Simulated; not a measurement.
```
(BaO)2(AgCl)2 [001] superlattice, started as rocksalt type: the cell at rest
1.0
     2.75831    2.75831    0.00000
    -2.75831    2.75831    0.00000
     0.00000    0.00000   11.46447
Ag Ba Cl O
2 2 2 2
Direct
  0.00000 0.00000 0.44835
  0.50000 0.50000 0.80165
  0.00000 0.00000 0.00143
  0.50000 0.50000 0.24857
  0.50000 0.50000 0.51342
  0.00000 0.00000 0.73658
  0.50000 0.50000 0.01047
  0.00000 0.00000 0.23953
# method: DFT PBE, scalar-relativistic, plane waves, PAW
# program: unnamed code
# settings of one run: cutoff 420 eV, 8×8×2 k-mesh, fixed occupations
# cost: 4 runs, 83 s in all on 4 threads of Arm Neoverse V2, shared host (the runs of this entry)
# notes: The structure was built from a prototype and need not be the compound’s stable phase. Spin-orbit coupling is left out, which can matter for the heavy elements here. The starting cell was built on a prototype and not taken from a measurement, so the phase need not exist.
# space group after relaxation (within 0.01 Å): P4/nmm
# lattice constant a: 3.901 Å
# lattice constant b: 3.901 Å
# lattice constant c: 11.464 Å
# volume per atom: 21.8 Å³
# gap on the k-mesh: 1.76 eV
```

[Logs are printed without paths, hosts, clocks, repeated set-up lines and the standing remarks that a program may print on its own settings, such as how far it seeks lower states.]

[Hosts, paths, dates, database ids (printed as entryN), source tags and the programs' standing remarks are cut or masked in the printed files.]
